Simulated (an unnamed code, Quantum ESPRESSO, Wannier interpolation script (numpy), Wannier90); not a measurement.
# Berry curvature and Hall response of free-standing square Rh monolayer, spacing 2.904 A

How large a transverse current does the Berry curvature of free-standing square Rh monolayer, spacing 2.904 A drive, and how does it follow the filling?

Program: the unnamed code. Level of theory: PBE, plane waves, spinors with spin–orbit coupling; Wannier interpolation. Results are calculated unless marked as measured.

Most raw output is cut from this account.

## (1) Set-up

The cell holds 1 atom: 1 Rh. Cell: a = 2.904 Å, b = 2.904 Å, c = 14.000 Å, α = 90.0°, β = 90.0°, γ = 90.0°. model lattice. Vacuum lies along c.

 

## (2) The state with spin–orbit coupling

Anomalous and spin Hall currents need spin–orbit coupling here, so the states are spinors from the start. The run fixes the density and the energy scale for the windows of the Wannier step. With the coupling on, the direction of the moments lowers the symmetry and decides which components may be finite. A path through the zone is solved too, as a test for the model.

Starting order: parallel moments, majority spin along (0.00, 0.00, 1.00).

Contents of input.yaml:

```yaml
crystal:
  lattice:
    - [2.904, 0.0, 0.0]
    - [0.0, 2.904, 0.0]
    - [0.0, 0.0, 14.0]
  atoms:
    - { symbol: Rh, position: [0.0, 0.0, 0.5], spin: 1.0, spin_axis: [0.0, 0.0, 1.0] }
kpoints:
  mp_grid: { grid: [7, 7, 1] }
  band_path:
    path: [[0.0, 0.0, 0.0], [0.0, 0.5, 0.0], [0.5, 0.5, 0.0], [0.0, 0.0, 0.0]]
    npoints: 15
scf:
  occupations: { method: fermi_dirac, width: 0.05 }
  n_extra_bands: 11
  max_iter: 120
hamiltonian:
  xc: pbe
  pseudopotentials: { kind: nc_fr }
magnetization:
  noncollinear: true
  spin_orbit: true
basis:
  ecutwfc: 960.0
output:
  write_bands: true
  eigenvalues: true
checkpoint:
  write: ck
```

Run with:

```
> dft run input.yaml --threads 2 --pin off --max-ram 6144MiB --backend cpu --events-out ev --progress --plain --runs-dir out
```

Elapsed: 34 s, on 2 threads of Arm Neoverse V2, shared host; peak memory 0.82 GiB.

This step gave:

* Fermi energy: -2.051 eV
* magnetization: 1.655 μB

Spin moment about the atom, smooth weight 0.5 Å wide by atom:

| atom | x (μB) | y (μB) | z (μB) | size |
| --- | --- | --- | --- | --- |
| Rh1 | 0.00 | 0.00 | 1.34 | 1.34 |

The run ends ferromagnetic, in the typed pattern.

The cutoff lies under the one recommended for these potentials, to save time; total energies need not be converged at it.

## (3) Overlaps and projections

The dense sums are done on a tight-binding model made from this coarse mesh. The frozen window covers the Fermi energy, where the model has to be best; the outer window reaches high to give the trial orbitals states to project on.

Trial orbitals: Rh 5s, Rh 5p and Rh 4d (18 spinor functions). The windows are counted from the Fermi energy of the run before: outer to 38.0 eV above it, frozen to 3.0 eV.

input.yaml, the sections that differ from step 2:

```yaml
kpoints:
  mp_grid: { grid: [7, 7, 1] }
checkpoint:
  read: ck
  post_process_only: true
output:
  wannier:
    kmesh: [5, 5, 1]
    projections:
      - { species: Rh, l: s, shell: 5 }
      - { species: Rh, l: p, shell: 5 }
      - { species: Rh, l: d, shell: 4 }
    seedname: w
    disentanglement: { window: [-5.72, 35.95], frozen_window: [-5.72, 0.95] }
# crystal, scf, hamiltonian, magnetization, basis: as in step 2
```

It took 4.9 min on 2 threads; peak memory 2 GiB; 9.6 min of CPU time.

The run wrote the overlaps, projections and energies for the next step.

## (4) Sums over the zone

The Berry curvature peaks sharply where spin–orbit coupling splits states near the Fermi energy, so the sum is repeated on finer meshes, and a temperature smooths the occupation step.

A script picks the subspace from the projections, lowers the spread by a short descent, and takes spin and orbital operators from the orthonormalised projections. Pairs of states closer than 0.02 eV are damped in the spin and orbital sums (the key broadening serves the optics alone). Meshes are rounded to multiples of the Wannier mesh, and the results are averaged over the point group, which imposes its zeros and equalities. The tops of the windows are set anew from the energies on the Wannier mesh. The key l_leaves_out drops the listed p shells from the orbital operator. The cell holds 14.0 Å along the normal, vacuum included. Logs give S/cm of that cell; tables and results give the sheet's conductance, and components with a current or field along the normal have no meaning. The axis is that of the majority spin, which the programs print as a positive magnetization.

Contents of berry.in:

```
seed = w
model = projections
fermi_energy = -2.05051
temperature = 300
threads = 2
electrons = 9
moments = -0.000 0.000 1.342
meshes = 55 55 1  120 120 1  180 180 1
reduce_mesh = true
outer_window = -5.72 35.66
frozen_window = -5.72 0.95
subspace_iterations = 15
spread_steps = 150
start = atomic
l_leaves_out = 2  # p shells of the metals
broadening = 0.2
plane = -0.5 -0.5 -0.0  1 0 0  0 1 0
plane_points = 61
node_window = 0.2
node_mesh = 14
tight_binding_limit = true
bands_file = bands.tsv
path = 0 0 0  0 0.5 0  0.5 0.5 0  0 0 0
check_window = 1.5
```

Run with:

```
> python berry.py berry.in
```

It took 7.1 s on 2 threads; peak memory 0.26 GiB; 10 s of CPU time.

Counting electrons on the dense mesh moves the Fermi energy by +23 meV from the typed one; the mesh and smearing of the self-consistent run and the miss of the model all enter. All sums of the script use the moved value.

The model follows the run's bands within 1.5 eV of the Fermi energy to 7.5 meV r.m.s. and 47 meV at worst, inside the 50 and 400 meV that were set as limits.

Wannier model against the run's bands. Electronic bands along the path, in eV, zero at the Fermi level of the self-consistent run; # counts the bands kept:

| point | #6 | #7 | #8 | #9 | #10 | #11 | #12 | #13 |
| --- | --- | --- | --- | --- | --- | --- | --- | --- |
| Γ | -0.99 | -0.74 | -0.46 | -0.36 | 0.34 | 0.53 | 1.02 | 2.02 |
| 0.53 of the way | -0.97 | -0.90 | -0.77 | -0.69 | -0.09 | 0.42 | 0.52 | 6.18 |
| X | -1.06 | -0.70 | -0.04 | 0.14 | 0.58 | 2.43 | 2.52 | 4.55 |
| 0.47 of the way | -1.20 | -0.78 | -0.70 | -0.15 | 0.30 | 4.31 | 4.56 | 4.88 |
| M | -0.82 | -0.80 | 0.36 | 0.74 | 1.56 | 6.81 | 7.02 | 7.19 |
| 0.53 of the way | -1.23 | -1.13 | -0.56 | -0.21 | -0.19 | -0.10 | 0.64 | 7.67 |
| Γ | -0.99 | -0.74 | -0.46 | -0.36 | 0.34 | 0.53 | 1.02 | 2.02 |

The same for DFT:

| point | #6 | #7 | #8 | #9 | #10 | #11 | #12 | #13 |
| --- | --- | --- | --- | --- | --- | --- | --- | --- |
| Γ | -0.99 | -0.74 | -0.46 | -0.36 | 0.34 | 0.53 | 1.02 | 2.02 |
| X | -1.06 | -0.70 | -0.04 | 0.14 | 0.58 | 2.27 | 2.40 | 4.13 |
| M | -0.82 | -0.80 | 0.36 | 0.73 | 1.55 | 6.09 | 6.36 | 6.45 |
| Γ | -0.99 | -0.74 | -0.46 | -0.36 | 0.34 | 0.53 | 1.02 | 2.02 |

On the meshes from coarse to fine the Hall conductance at 300 K reads 1.032, 1.015 and 1.005 e²/h. The last step changes it by about 1 %, so at the Fermi energy the sum has settled for this model.

On the meshes from coarse to fine the spin Hall component z:xy at 300 K reads 0.425, 0.410 and 0.406 (hbar/e) e²/h. The last step changes it by under 1 %, so at the Fermi energy the sum has settled for this model.

T = 300 K, mesh [180, 180, 1]. The anomalous Hall conductivity, xy by shift of the Fermi energy, zero at the neutral filling:

| shift of the Fermi energy (eV) | anomalous Hall conductivity, xy (e²/h) |
| --- | --- |
| -1.50 | -0.069 |
| -1.40 | -1.14 |
| -1.30 | -1.85 |
| -1.20 | -2.06 |
| -1.10 | -2.43 |
| -1.00 | -3.76 |
| -0.90 | -3.26 |
| -0.80 | -3.03 |
| -0.65 | -0.819 |
| -0.55 | -0.704 |
| -0.45 | -0.521 |
| -0.35 | 0.198 |
| -0.25 | 0.623 |
| -0.15 | 1.14 |
| -0.05 | 1.33 |
| 0.00 | 1.00 |
| 0.05 | 0.518 |
| 0.15 | 1.08 |
| 0.25 | 1.78 |
| 0.35 | 1.08 |
| 0.45 | 0.643 |
| 0.55 | 0.39 |
| 0.65 | 0.152 |
| 0.80 | 0.091 |
| 0.90 | 0.077 |
| 1.00 | 0.068 |
| 1.10 | 0.06 |
| 1.20 | 0.055 |
| 1.30 | 0.05 |
| 1.40 | 0.047 |
| 1.50 | 0.044 |

T = 300 K, mesh [180, 180, 1]. Anomalous Nernst conductivity, xy against shift of the Fermi energy, zero at the neutral filling:

shift of the Fermi energy (eV), anomalous Nernst conductivity, xy (nA/K) and a bar from the least value:
```
    -1.50       2.78 ############################
    -1.40       2.40 ###########################
    -1.30       1.83 ########################
    -1.20      -0.29 ###############
    -1.10       3.13 ##############################
    -1.00       2.20 ##########################
    -0.90      -2.78 ####
    -0.80      -1.09 ###########
    -0.65      -2.16 #######
    -0.55       0.74 ###################
    -0.45      -2.19 #######
    -0.35      -1.45 ##########
    -0.25      -1.34 ##########
    -0.15      -1.24 ###########
    -0.05       0.82 ####################
     0.00       2.37 ###########################
     0.05       1.57 #######################
     0.15      -3.67 
     0.25       1.19 #####################
     0.35       1.49 #######################
     0.45       1.01 #####################
     0.55       0.85 ####################
     0.65       0.32 ##################
     0.80       0.05 ################
     0.90       0.03 ################
     1.00       0.02 ################
     1.10       0.02 ################
     1.20       0.01 ################
     1.30       0.01 ################
     1.40       0.01 ################
     1.50       0.01 ################
```

Bands and moments of 0 K. Anomalous Nernst conductivity, xy against T:

| T (K) | anomalous Nernst conductivity, xy (nA/K) |
| --- | --- |
| 50 | 0.679 |
| 100 | 1.30 |
| 150 | 1.82 |
| 200 | 2.16 |
| 300 | 2.37 |
| 400 | 2.12 |
| 500 | 1.65 |

T = 300 K, mesh [180, 180, 1]. Spin Hall conductivity, z:xy against shift of the Fermi energy, zero at the neutral filling:

shift of the Fermi energy (eV), spin Hall conductivity, z:xy ((hbar/e) e²/h) and a bar from the least value:
```
    -1.50     -0.232 ########
    -1.40     -0.156 ##########
    -1.35     -0.225 ########
    -1.25     -0.586 
    -1.20     -0.512 ##
    -1.10     -0.356 #####
    -1.00     -0.083 ############
    -0.95      0.210 ##################
    -0.85      0.381 ######################
    -0.75      0.254 ###################
    -0.70      0.072 ###############
    -0.60     -0.158 ##########
    -0.55     -0.210 #########
    -0.45     -0.021 #############
    -0.35      0.203 ##################
    -0.30      0.263 ###################
    -0.20      0.342 #####################
    -0.10      0.486 #########################
    -0.05      0.526 ##########################
     0.00      0.406 #######################
     0.05      0.198 ##################
     0.10      0.182 ##################
     0.20      0.721 ##############################
     0.30      0.571 ###########################
     0.35      0.413 #######################
     0.45      0.092 ################
     0.55     -0.051 ############
     0.60      0.035 ##############
     0.70      0.091 ################
     0.75      0.093 ################
     0.85      0.090 ################
     0.95      0.085 ###############
     1.00      0.082 ###############
     1.10      0.077 ###############
     1.20      0.073 ###############
     1.25      0.071 ###############
     1.35      0.067 ###############
     1.40      0.066 ###############
     1.50      0.063 ###############
```

Sign(Ω) log10(1 + |Ω|/Å²), Ω along z of the filled states over k along [1.0, 0.0, 0.0] and k along [0.0, 1.0, 0.0].

Ten even steps from '0' (-1.52) to '9' (1.25), each cell a mean:
```
555555655555444444555556555555
555556655554432234455556655555
555557765544200002445567755555
555569755554411114455557965555
666786554334322223433455687666
555665444444444444444444566555
555554344444444444444443455555
555554344433344443334443455555
554344444432334433234444443455
442022345433555555334543220244
431001345443555555344543100134
431001345443555555344543100134
442022345433555555334543220244
554344444432334433234444443455
555554344433344443334443455555
555554344444444444444443455555
555665444444444444444444566555
666786554334322223433455687666
555569755554411114455557965555
555557765544200002445567755555
555556655554432234455556655555
555555655555444444555556555555
```
Columns: k along [1.0, 0.0, 0.0] from -0.5 to 0.5; rows upwards: k along [0.0, 1.0, 0.0] from -0.5 to 0.5.

## (5) A changed input

The frozen window is ended under the Fermi energy on purpose, to show what it protects.

Contents of berry.in:

```
seed = w
model = projections
fermi_energy = -2.05051
temperature = 300
threads = 2
electrons = 9
moments = -0.000 0.000 1.342
meshes = 55 55 1  120 120 1
reduce_mesh = true
outer_window = -5.72 35.66
subspace_iterations = 15
spread_steps = 150
start = atomic
l_leaves_out = 2  # p shells of the metals
broadening = 0.2
frozen_window = -5.72 -3.55
bands_file = bands.tsv
path = 0 0 0  0 0.5 0  0.5 0.5 0  0 0 0
check_window = 1.5
```

Run with:

```
> python berry.py berry.in
```

Elapsed: 5.4 s, on 2 threads; peak memory 0.26 GiB.

Read from the output:

```
gauge-invariant spread                             : 14.40 Å²
miss along the path near the Fermi energy, r.m.s.  : 0.08799 eV
miss along the path near the Fermi energy, largest : 0.4905 eV
total spread                                       : 18.44 Å²
```

The miss along the path goes from 7.5 to 88 meV r.m.s. This model isn't held to the run's states at the Fermi energy, so its sums don't count.

## (6) A changed input

One choice of the model is changed to see whether the results hang on it: no averaging over the point group.

Edit berry.in of step 5 so:

```diff
@@ -7,5 +7,5 @@
 moments = -0.000 0.000 1.342
-meshes = 55 55 1  120 120 1
-reduce_mesh = true
+meshes = 55 55 1
 outer_window = -5.72 35.66
+frozen_window = -5.72 0.95
 subspace_iterations = 15
@@ -15,3 +15,4 @@
 broadening = 0.2
-frozen_window = -5.72 -3.55
+symmetrise = false
+reduce_mesh = false
 bands_file = bands.tsv
```

Run with:

```
> python berry.py berry.in
```

Elapsed: 4.2 s, on 2 threads; peak memory 0.26 GiB.

This step gave:

* gauge-invariant spread: 15.46 Å²
* miss along the path near the Fermi energy, r.m.s.: 0.007450 eV
* miss along the path near the Fermi energy, largest: 0.04683 eV
* total spread: 25.74 Å²

On the same mesh the Hall value goes from 1.03 to 1.03 e²/h, a change of 0.011 %, so on this mesh it hardly hangs on this choice. The Nernst value goes from 2.2 to 2.2 nA/K.

## (7) Size in conductance quanta

The log gives 278.1 S/cm for a cell 14.00 Å high. A sheet's conductance is that value times the height: 278.1 S/cm × 14.00×10⁻⁸ cm = 3.894×10⁻⁵ S. One quantum is e²/h = 3.874×10⁻⁵ S, so the sheet carries 1.005 e²/h, whatever the vacuum. The Fermi energy cuts bands here, so a value near a whole number is no sign of quantisation.

## (8) Summary of results

- state: ferromagnetic
- anomalous Hall conductivity at 300 K, σ_xy: 1.005 e²/h
- anomalous Nernst conductivity at 300 K, α_xy: 2.37 nA/K
- spin Hall conductivity z:xy (spin:current,field) at 300 K: 0.406 (hbar/e) e²/h
- Wannier functions: 18, miss along the path 7.5 meV r.m.s. near the Fermi energy

In words: At 300 K the intrinsic Hall conductivity of the sheet is 1.00 e²/h. The spin Hall conductivity z:xy is 0.406 (hbar/e) e²/h. Within ±1.0 eV this spin Hall component is largest in size, about 0.74, with the Fermi energy shifted by 0.25 eV, and it changes sign in that range; away from zero shift the mesh wasn't checked. A shift of the Fermi energy by ±0.1 eV moves the largest component between 0.494 and 1.33 e²/h, so doping, disorder or another functional can change it much. Leaving out the off-diagonal position elements (the tight-binding limit) moves the Hall vector by 0.99 %. The curvature is concentrated in small spots (up to 576 Å² on the map), which is why the sums need dense meshes. In the results only the spin Hall component with the spin along the moments is given; where spin–orbit splittings are small, it also hangs on the damping of close pairs (0.02 eV here). Only the intrinsic part is computed; wherever there are carriers, scattering adds side-jump and skew parts of either sign. The typed magnetic state was kept; it was not shown to be the lowest, and a real sample may order otherwise. The atoms were not relaxed.

[Logs and program files are shortened in this print: banners, set-up blocks, solver, clock and traceback lines can be left out without a mark of their own.]

[Logs are printed without paths, hosts, clocks, repeated set-up lines and the standing remarks that a program may print on its own settings, such as how far it seeks lower states.]

[Hosts, paths, dates, database ids (printed as entryN), source tags and the programs' standing remarks are cut or masked in the printed files.]

[Where a cell is said to come from a database of computed structures, the database is the Materials Project.]

[Lattice constants of own cells that a recipe calls measured were typed without a cited source.]

[This study's Quantum ESPRESSO runs used version 7.5.]
